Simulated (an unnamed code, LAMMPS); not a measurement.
# Molecular dynamics of glassy 29TiO2-71Al2O3 (mol %) (137 atoms), part 2 of 2

How do the atoms of glassy 29TiO2-71Al2O3 (mol %) (137 atoms) move, and what local order do they keep?

unnamed code; Kohn-Sham DFT, PBE, PAW (set soft_2), plane waves.

The cell: 9 Ti, 44 Al and 84 O. The quench rate of 100 K/ps is many orders above laboratory rates. The network of bonds at the start is that of the classical potential that made the cell. Sampling is at Γ alone, for a cell whose shortest periodic width is 11 Å.

So far. Step 3 (Dynamics at 900 K): Over the second half of 122 fs the temperature averages 830 K with swings of 40 K r.m.s. From first frame to last O has the largest mean square displacement, 0.14 Å² at the end; the farthest move is 0.79 Å. The count of bonds goes from 249 in the first frame to 259 in the last, by one set of cutoffs: 2 pairs passed out of them and 12 came within. The run spans 0.12 ps, too short for its means to be equilibrium values.

## 4. Distances and neighbours late in the run

The g(r) is a mean over the second half; what follows it is taken at the last frame.

Density 3.38 g/cm³, 10.62 Å³ an atom.

Mean of 14 frames. Pair distribution functions g(r), in bins of 0.2 Å:

```csv
r (Å),total,O-O,O-Al,O-Ti,Al-Al,Al-Ti,Ti-Ti
1.60,0.36,0.00,0.89,0.14,0.00,0.00,0.00
1.80,2.74,0.00,6.08,4.32,0.00,0.00,0.00
2.00,1.14,0.00,2.08,3.94,0.00,0.00,0.00
2.20,0.23,0.03,0.40,0.78,0.00,0.00,0.00
2.40,0.39,0.80,0.14,0.32,0.05,0.00,0.00
2.60,1.05,2.37,0.19,0.21,0.61,0.12,0.00
2.80,1.29,2.56,0.30,0.26,1.73,0.35,0.00
3.00,1.31,1.98,0.45,0.25,2.81,1.60,1.82
3.20,1.17,1.08,0.96,0.32,2.52,2.29,1.81
3.40,0.96,0.68,1.00,0.57,1.30,2.89,2.21
3.60,0.90,0.54,1.11,1.22,0.86,1.41,2.00
3.80,0.85,0.54,1.21,1.35,0.40,0.54,0.00
4.00,0.96,0.66,1.31,1.39,0.54,0.61,0.90
4.20,0.97,0.55,1.40,1.34,0.66,0.79,0.74
4.40,1.10,0.84,1.41,1.40,0.85,0.72,0.05
4.60,1.08,1.04,1.21,1.34,0.67,0.85,0.28
4.80,1.02,1.27,0.84,1.05,0.96,0.57,1.07
5.00,0.96,1.25,0.70,0.68,1.08,1.01,0.51
5.20,1.04,1.41,0.72,0.62,1.31,0.93,0.83
5.40,1.02,1.32,0.70,0.68,1.23,1.33,0.98
5.60,0.96,1.01,0.85,0.75,1.15,1.25,2.59
```

Bonds by pair of elements; cutoffs follow the first minimum of g(r), held within bounds set by covalent radii, and pairs that aren't listed don't count as bonded:

```csv
pair A-B,cutoff (Å),bonds,mean length (Å),spread (Å),shortest (Å),B about A,A about B
O-Al,2.48,212,1.88,0.147,1.60,2.52,4.82
O-Ti,2.64,47,1.97,0.183,1.69,0.56,5.22
```

How many atoms have how many bonded neighbours:

| element | mean | 2 | 3 | 4 | 5 | 6 |
| --- | --- | --- | --- | --- | --- | --- |
| Al | 4.82 | 0 | 0 | 17 | 18 | 9 |
| O | 3.08 | 9 | 59 | 16 | 0 | 0 |
| Ti | 5.22 | 0 | 0 | 1 | 5 | 3 |

Bond angles (no mean is given where the spread exceeds 20°):

```
  angle  count  mean (°)  spread (°)
 O-Al-O    417         -           -
Al-O-Al    198       112        17.1
 O-Ti-O    101         -           -
Al-O-Ti     77       119        19.4
Ti-O-Ti      7       115        12.7
```

Oxygen atoms by the number of network formers (Si, P, Ge, B, Al, As, Ga) bound to them:

| network formers bound to O | O atoms | per cent |
| --- | --- | --- |
| 0 | 1 | 1.2 |
| 1 | 12 | 14.3 |
| 2 | 24 | 28.6 |
| 3 | 36 | 42.9 |
| 4 | 11 | 13.1 |

Network units: each former by its oxygen neighbours and how many of them bridge to another former:

| former | O neighbours | bridging O | atoms |
| --- | --- | --- | --- |
| Al | 4 | 2 | 1 |
| Al | 4 | 3 | 4 |
| Al | 4 | 4 | 12 |
| Al | 5 | 4 | 3 |
| Al | 5 | 5 | 15 |
| Al | 6 | 5 | 3 |
| Al | 6 | 6 | 6 |

Bond length by coordination (bonds to H left out):

```
element  coordination  atoms  mean bond length (Å)
     Al             4     17                  1.78
     Al             5     18                  1.90
     Al             6      9                  1.96
      O             2      9                  1.79
      O             3     59                  1.87
      O             4     16                  1.98
     Ti             4      1                  1.83
     Ti             5      5                  1.93
     Ti             6      3                  2.04
```

Rings of the network by King's shortest-path rule, up to 12 atoms, one path for each pair of neighbours; H, halogens, alkali and alkaline-earth atoms are left out, and the last column divides by all other atoms, bonded or not:

```csv
ring size (atoms),rings,per network atom
4,50,0.365
6,119,0.869
8,131,0.956
10,27,0.197
12,2,0.015
```

First main peaks of g(r), for some of the pairs, lie near 2.7 Å (O-O), 1.8 Å (O-Al), 1.9 Å (O-Ti), 3.1 Å (Al-Al) and 3.3 Å (Al-Ti). With the cutoffs above, 41 % of Al atoms have 5, 70 % of O atoms have 3 and 56 % of Ti atoms have 5 bonded neighbours. Counting bonds to Al alone, not to Ti, 29 % of the oxygens join two of these atoms and 14 % one; 43 % join three; 13 % join four; 1 % join none. The commonest Al unit has 5 oxygens, 5 of them shared with other formers (15 of 44 atoms). Rings of 8 atoms are the most common (40 % of those counted); sizes run from 4 to 12, where the search stops.

## 5. Single point at the last frame

The last frame is solved again with fuller output, to read the electronic structure of a thermally displaced geometry.

input.yaml

```yaml
crystal:
  lattice:
    - [11.33062, 0.0, 0.0]
    - [0.0, 11.33062, 0.0]
    - [0.0, 0.0, 11.33062]
  atoms:
    - { symbol: Ti, position: [0.17397, 0.94441, 0.44366] }
    - { symbol: Ti, position: [0.82524, 0.6575, 0.03692] }
    - { symbol: Ti, position: [0.37029, 0.65113, 0.21979] }
    - { symbol: Ti, position: [0.23948, 0.97736, 0.09664] }
    - { symbol: Ti, position: [0.12768, 0.89764, 0.84871] }
    - { symbol: Ti, position: [0.94665, 0.02493, 0.64401] }
    - { symbol: Ti, position: [0.55606, 0.27091, 0.87945] }
    - { symbol: Ti, position: [0.88881, 0.61423, 0.31785] }
    - { symbol: Ti, position: [0.02112, 0.61778, 0.85993] }
    - { symbol: Al, position: [0.5662, 0.5431, 0.40183] }
    - { symbol: Al, position: [0.29199, 0.33466, 0.44646] }
    - { symbol: Al, position: [0.71804, 0.94754, 0.08711] }
    - { symbol: Al, position: [0.49674, 0.10727, 0.51157] }
    - { symbol: Al, position: [0.2245, 0.14621, 0.64274] }
    - { symbol: Al, position: [0.95079, 0.02616, 0.07396] }
    - { symbol: Al, position: [0.11068, 0.13324, 0.28336] }
    - { symbol: Al, position: [0.38068, 0.04756, 0.87167] }
    - { symbol: Al, position: [0.68955, 0.74329, 0.32162] }
    - { symbol: Al, position: [0.14537, 0.4565, 0.04981] }
    - { symbol: Al, position: [0.93356, 0.32777, 0.22277] }
    - { symbol: Al, position: [0.79284, 0.17757, 0.40795] }
    - { symbol: Al, position: [0.56229, 0.28353, 0.33405] }
    - { symbol: Al, position: [0.89783, 0.92613, 0.32402] }
    - { symbol: Al, position: [0.11577, 0.22853, 0.0642] }
    - { symbol: Al, position: [0.39277, 0.10694, 0.30263] }
    - { symbol: Al, position: [0.72766, 0.24398, 0.14778] }
    - { symbol: Al, position: [0.31793, 0.57733, 0.52279] }
    - { symbol: Al, position: [0.49168, 0.86292, 0.13398] }
    - { symbol: Al, position: [0.09699, 0.70467, 0.13222] }
    - { symbol: Al, position: [0.51423, 0.11102, 0.07536] }
    - { symbol: Al, position: [0.82067, 0.38999, 0.92991] }
    - { symbol: Al, position: [0.75558, 0.76106, 0.82562] }
    [... 99 atom lines left out ...]
    - { symbol: O, position: [0.34784, 0.56845, 0.87582] }
    - { symbol: O, position: [0.82715, 0.10752, 0.7238] }
    - { symbol: O, position: [0.77958, 0.02272, 0.35867] }
    - { symbol: O, position: [0.43516, 0.23311, 0.42123] }
    - { symbol: O, position: [0.61663, 0.84538, 0.42769] }
    - { symbol: O, position: [0.6125, 0.24157, 0.02534] }
kpoints:
  mp_grid: { grid: [1, 1, 1] }
hamiltonian:
  xc: pbe
scf:
  occupations: { method: fixed }
output:
  forces: true
  stress: true
  populations: true
  dos:
    method: { smearing: { sigma: 0.1 } }
    de: 0.1
    projected: { site_lists: { Al: [Al], O: [O], Ti: [Ti] } }
  eigenvalues: true
  write_density: true
  write_potential: true
  volumetric_format: npy
  elf: true
```

Run with:

```bash
> dft run input.yaml --threads 4 --pin off --max-ram 8192MiB --backend cpu --events-out ev --progress --plain --runs-dir out
```

Numbers of over 12 decimals in the logs are rounded to 6 here.

The program printed:

```text
[...]
Crystal: 137 atoms, lattice volume = 1454.658 Å³
Basis set: ecut = 420 eV, 28425 PW (Γ), exchange–correlation on 160×160×160 points (8 copies of the dense FFT grid, shifted against one another)
Bands: 509, of which v1, the nominal top of the filled ones, is band 372 counted from 1 (371 counted from 0)
Symmetry: 1 space group operations
[...]
k-points: 1
[...]
SCF iter   1: F=—  HF=-93975.349282 eV  |F-HF|=—  |Δ(HF+E_count)|=         —  Δρ=4.16e-3  dr2=2.68e-1  ethr=1.77e-3  ⟨swp⟩=5.0  Hψ=1788  notcnv=0  defer=135
[...]
SCF iter  12: F=-93975.308074 eV  HF=-93975.308074 eV  |F-HF|=5.76e-9  |Δ(HF+E_count)|=   6.32e-8  Δρ=1.61e-6  dr2=4.02e-8  ethr=1.34e-11  ⟨swp⟩=20.0  Hψ=4305  notcnv=0
SCF 1 converged in 12 iterations: F = -93975.308074 eV  dr2 = 4.02e-8
[...]
SCF converged after 12 iterations
Free energy (F): -93975.308074 eV
[...]
Internal energy: -93975.308074 eV  (E = F + TS)
E sigma→0 (E₀):  -93975.308074 eV
Fermi energy:    7.109598 eV
[...]
--- Forces (eV/Å), atoms counted from 1 ---
  atom   1  Ti    -0.48124487    -0.08999400     1.33932294
  atom   2  Ti    -1.00711207     0.79096270     2.08886768
  atom   3  Ti    -0.86091557     1.12782878    -1.02157536
  atom   4  Ti    -0.37828087    -2.98852124     0.14876442
  atom   5  Ti    -0.70724061     1.62781406     0.91471099
  atom   6  Ti     0.89478426     0.84614687    -0.44766246
  atom   7  Ti     3.17332989    -0.57106111     1.36627276
  atom   8  Ti    -1.53973121     0.23087833     1.69102902
  atom   9  Ti    -0.48790982    -1.44313796     0.46992792
  atom  10  Al     0.75617726     3.80445949     0.51122461
  atom  11  Al     0.28216914    -2.31512359    -1.82414687
  atom  12  Al     0.90020360     0.02506774     0.43000076
  atom  13  Al    -0.31861381     0.71841203     0.63068082
  atom  14  Al    -2.55272635    -0.36291950    -0.92394201
[...]
atom 136  O      1.62078295    -1.00274504     0.44212121
  atom 137  O     -0.03242877    -0.15634778    -0.56693956
  max |Σ_I F_I| component: 3.75e-5 eV/Å
--- Stress (GPa, compression-positive) ---
        5.507616      -0.747369      -0.214061
       -0.747359       6.147458      -1.262144
       -0.214064      -1.262139       6.466947
  P = ⅓ Tr σ = 6.0407 GPa (60.407 kbar)
--- Band table (eV) ---
[...]
--- Löwdin populations: 137 sites ---
  site symbol       q [e]
     0     Ti     10.5504
     1     Ti     10.6266
     2     Ti     10.4853
[...]
136      O      6.6460
  spilling = 0.007136 (of n_electrons = 744.000000)
```

It took 34 s on 4 threads of Arm Neoverse V2, shared host; peak memory 2.2 GiB; 2.2 min of CPU time.

Numbers from this run:

```yaml
free_energy: -93975.3081 eV
free_energy_per_atom: -685.9512 eV/atom
scf_cycles: 12
pressure: 6.041 GPa
r_m_s_force_component: 1.206 eV/Å
longest_force: 5.065 eV/Å
fermi_energy: 7.11 eV
spacing_of_highest_filled_and_lowest_empty_level: 1.498 eV
spilling_of_the_projection: 0.007136
```

Neighbours are counted within 2.48 Å (O-Al), 2.64 Å (O-Ti), the cutoffs taken from the dynamics.

Length of the force by element and coordination:

```csv
element,coordination,atoms,mean length of the force (eV/Å),spread,least,most
Al,all,44,1.81,1.02,0.403,5.07
Al,4,17,2.14,1.15,0.542,5.07
Al,5,18,1.65,0.953,0.632,4.35
Al,6,9,1.53,0.694,0.403,2.95
O,all,84,1.86,0.915,0.274,4.87
O,2,9,1.80,0.959,0.529,3.69
O,3,59,1.92,0.956,0.293,4.87
O,4,16,1.67,0.679,0.274,2.54
Ti,all,9,2.15,0.700,1.31,3.50
Ti,4,1,2.45,0,2.45,2.45
Ti,5,5,2.31,0.814,1.43,3.50
Ti,6,3,1.79,0.404,1.31,2.30
```

Löwdin charges by element and coordination (they lack the spilled electrons, 0.039 e an atom on average):

| element | coordination | atoms | mean charge (e) | spread | least | most |
| --- | --- | --- | --- | --- | --- | --- |
| Al | all | 44 | 1.30 | 0.0362 | 1.23 | 1.38 |
| Al | 4 | 17 | 1.33 | 0.03 | 1.27 | 1.38 |
| Al | 5 | 18 | 1.29 | 0.0271 | 1.23 | 1.33 |
| Al | 6 | 9 | 1.28 | 0.0225 | 1.24 | 1.31 |
| O | all | 84 | -0.771 | 0.0793 | -0.869 | -0.527 |
| O | 2 | 9 | -0.673 | 0.117 | -0.858 | -0.527 |
| O | 3 | 59 | -0.781 | 0.0708 | -0.869 | -0.605 |
| O | 4 | 16 | -0.792 | 0.0257 | -0.822 | -0.728 |
| Ti | all | 9 | 1.42 | 0.0446 | 1.35 | 1.51 |
| Ti | 4 | 1 | 1.37 | 0 | 1.37 | 1.37 |
| Ti | 5 | 5 | 1.42 | 0.0355 | 1.35 | 1.45 |
| Ti | 6 | 3 | 1.44 | 0.0519 | 1.40 | 1.51 |

Density of states as counts of states in windows of 1 eV (from the Fermi level), total and the larger projections:

```csv
from (eV),to (eV),total,O p,Ti d,Al p
-14,-8,0.0,0.0,0.0,0.0
-8,-7,23.5,17.3,0.5,1.6
-7,-6,52.2,38.9,1.7,4.4
-6,-5,72.1,55.6,3.8,7.7
-5,-4,82.6,67.4,4.4,6.5
-4,-3,93.2,80.9,4.0,4.6
-3,-2,93.9,85.6,2.7,2.8
-2,-1,73.4,68.9,1.3,1.4
-1,0,11.6,11.0,0.1,0.2
0,1,1.4,1.4,0.0,0.0
1,2,9.6,1.2,7.8,0.2
2,3,33.6,5.1,25.4,0.8
3,4,27.0,5.0,17.6,1.2
4,5,21.4,4.4,9.0,3.0
```

With fixed occupations the program's Fermi level is the highest filled level; weight inside the gap is the broadening of levels at its edges.

Between -26 and -14 eV lie 168 more states.

The stored curve holds about 672 of the 744 electrons; the rest, give or take the few that broadening carries across the Fermi level, lie in deeper levels below its range.

The levels nearest the highest filled one (over half full), pooled over k-points and spins:

```
level less the highest filled one (eV)  occupation
                                -0.998           2
                                -0.981           2
                                -0.841           2
                                -0.745           2
                                -0.659           2
                                     0           2
                                  1.50           0
                                  1.56           0
                                  1.73           0
                                  1.81           0
                                  1.94           0
                                  2.03           0
```

Electrostatic potential energy in the ac plane at fractional y = 0.254, with atoms of Ti and Al and O within 0.2 Å of it. With pseudopotentials it is smooth inside the atoms' cores, unlike the true potential.

Values in eV, 13 rows by 16 columns, each cell a mean:
```
 10  -5  -4   5  -1   3   9   6  -7 -13   2  11  10  10  12  12
  8 -11  -8  -4  -3  -7   6   0 -26 -27  -1  10  10  11  12  11
  3   0   7   3  -4   0   9   7  -5  -6   6  11  12  12  12  11
  3  -1  10   9   8  10  12  12   9   9   8   9  10  10  11  12
  4   3  10   7   7  10  12   5 -14   7   7  -4   4   9   9  10
 -4  -2   1  -5   8  10  11   9   4   8   9 -17  -4  11   9  -1
 -3  -4 -10 -21   1   5   5   3   9  10  12  10   7   8   9  -2
 -5   5  11   8   2   4 -15 -22   1   1   8   7  -2   1   9   9
-26  -7  12  12  11  10   8   3  -7  -6   1   9  -8  -9  10   5
  5   9  10  12  11   9   8   4   0  -2   5   6 -14 -17   2   2
  8   8   8  10   7   2  -2 -13   9  10   0  -5  -6   4   2   1
  5  -5  -6   4   8   5   7   9  11   7  -1  -5  -5   2   9  10
  4  -6  -6   4   9  10  11  10   9 -22 -18   7   8   5  11  11
```
Columns run along a (11.3 Å; values clipped at the 3rd and 97th percentile), rows up along c (11.3 Å). Atoms in or near the plane, at fractional coordinates: Ti at (0.56, 0.88), Al at (0.73, 0.15), Al at (0.28, 0.87), Al at (0.03, 0.52), O at (0.03, 0.35), O at (0.81, 0.29), O at (0.19, 0.51), O at (0.61, 0.03).

ELF in the ac plane at fractional y = 0.254, with atoms of Ti and Al and O within 0.2 Å of it. It is the smooth field of the valence electrons, not physical close to the nuclei.

Ten even steps from '_' (0.01) to '@' (0.84), each cell a mean:
```
..++%%@@%%++::::----....--++==..__::++##%%%%==____..--==--..____
--##@@%%%%%%**::..__..::----::..--++++==::::____________________
--##@@%%%%@@##--______..........**==--##::____________......____
..++%%%%%%**--________..::--::..++****++..__________..--====::__
__..::::::................--::....----..____________..--++++--..
--**##==..____........________________________________::==--..__
##@@@@%%++..____..__________::==++++--..____......____......__::
##@@@@%%**::..____________::**%%@@%%##--..--****++--..________--
**%%%%**--..::::::________--%%@@@@@@%%--::**@@@@@@##==________::
::++==::::==####**::______..++%%@@@@##::::##@@%%@@%%==________..
______==##@@@@@@%%==________..--++++--..::**@@@@@@##::__......__
____..##@@%%**%%@@++....--====::..________..==****--....------__
..::..--##@@@@@@@@--..++%%@@@@%%==..__::::......::....::----::..
%%@@**::..==****==..::##@@%%##@@##::::++**++--..______....__..==
@@%%@@**::____........==%%@@%%@@%%....**##**--..--++**--..__--%%
##++%%@@==__..--++==::..--**####==____::++--..--##@@@@%%--..++@@
@@%%@@%%==__::++##**--..____..::..______......**@@##**@@##::==%%
++++==--..__..==**++--....==++**++::..::::....**@@%%##@@%%::..==
..____________..::::..::**%%@@@@##::..::--::..--%%@@%%##++..__..
..........__________..==@@@@@@@@##::__..::::____..::::::......::
....::::......________--##%%%%##==____......______--++==--......
......______..::::::..__..----::__::**##%%##--__--%%@@@@##==____
__..________--++++==::__________::##@@%%%%@@##..==%%@@@@@@**..__
__::----::..::==**==..__..--::__::##@@**##@@##....++##%%%%++..__
```
Columns run along a (11.3 Å), rows up along c (11.3 Å). Atoms in or near the plane, at fractional coordinates: Ti at (0.56, 0.88), Al at (0.73, 0.15), Al at (0.28, 0.87), Al at (0.03, 0.52), O at (0.03, 0.35), O at (0.81, 0.29), O at (0.19, 0.51), O at (0.61, 0.03).

Mean Löwdin charges: Al +1.30, O -0.77, Ti +1.42 e (they miss 0.71 % of the electrons, so they add up to more than the cell's charge). The largest share in the top eV of filled states is O p (96 % of the projected weight), and in the lowest eV of empty states Ti d (81 % of the projected weight).

A closer look about O99, whose charge lies farthest from its element's mean: 13 atoms, nearest first, numbered in the order of the input, with positions taken from that point.

```csv
atom,x,y,z,distance (Å),bonds,Löwdin charge (e),Fx,Fy,Fz (eV/Å)
O99,0.00,0.00,0.00,0.00,2,-0.53,-0.92,-0.14,-1.22
Ti6,1.06,1.18,0.60,1.70,6,1.41,0.89,0.85,-0.45
Al48,-1.87,-0.41,-0.14,1.92,6,1.29,0.24,0.28,-0.16
O108,-1.38,-1.99,0.66,2.51,3,-0.83,-0.46,0.45,-0.33
O133,-0.29,2.12,1.50,2.61,3,-0.72,-1.51,-0.08,1.44
O91,1.49,0.20,2.32,2.77,2,-0.59,1.16,0.19,-0.11
O56,-1.76,-0.15,2.18,2.81,4,-0.78,-1.33,-0.91,1.16
O57,0.60,2.57,-1.02,2.83,3,-0.82,2.22,-0.18,2.68
O100,-0.31,-1.52,-2.47,2.92,3,-0.84,2.67,1.51,-1.10
O123,-2.73,1.24,-0.06,2.99,3,-0.83,2.22,-1.87,0.46
O134,-0.83,1.16,-2.63,3.00,3,-0.86,1.62,-0.47,0.68
Al23,0.51,0.06,-3.03,3.07,4,1.34,0.35,-0.22,0.35
O116,3.03,0.93,0.05,3.17,3,-0.69,0.42,0.54,-1.04
```

The column of bonds counts only the pairs O-Al within 2.48 Å, O-Ti within 2.64 Å; other neighbours, such as metal atoms beside each other in a compound, aren't counted, and periodic images can show an atom twice.

## 6. Outcome

| Item | Value |
| --- | --- |
| mean temperature, second half | 829.7 K |
| temperature swing, second half | 40.08 K |
| free energy per atom | -685.9512 eV/atom |
| pressure | 6.041 GPa |
| r.m.s. force component | 1.206 eV/Å |
| gap (highest filled to lowest empty level) | 1.498 eV |
| wall time of the 2 DFT runs | 33 min |

What this shows: Over the second half of 122 fs the temperature averages 830 K with swings of 40 K r.m.s. The count of bonds goes from 249 in the first frame to 259 in the last, by one set of cutoffs: 2 pairs passed out of them and 12 came within. The run spans 0.12 ps, too short for its means to be equilibrium values. With the cutoffs above, 41 % of Al atoms have 5, 70 % of O atoms have 3 and 56 % of Ti atoms have 5 bonded neighbours. Counting bonds to Al alone, not to Ti, 29 % of the oxygens join two of these atoms and 14 % one; 43 % join three; 13 % join four; 1 % join none. The highest filled and lowest empty levels differ by 1.50 eV (at Γ alone); a semilocal functional tends to put such gaps too low. In a disordered cell it changes from sample to sample, and tail or defect levels can set it.

What to keep in mind: The network of bonds at the start is that of the classical potential that made the cell; in DFT 2 of its 249 bonded pairs passed out of the cutoffs and 12 came within them. The pressure of 6.0 GPa is that of one thermal frame at a volume set beforehand, without the kinetic term.

[Logs are printed without paths, hosts, clocks, repeated set-up lines and the standing remarks that a program may print on its own settings, such as how far it seeks lower states.]

[Hosts, paths, dates, database ids (printed as entryN), source tags and the programs' standing remarks are cut or masked in the printed files.]
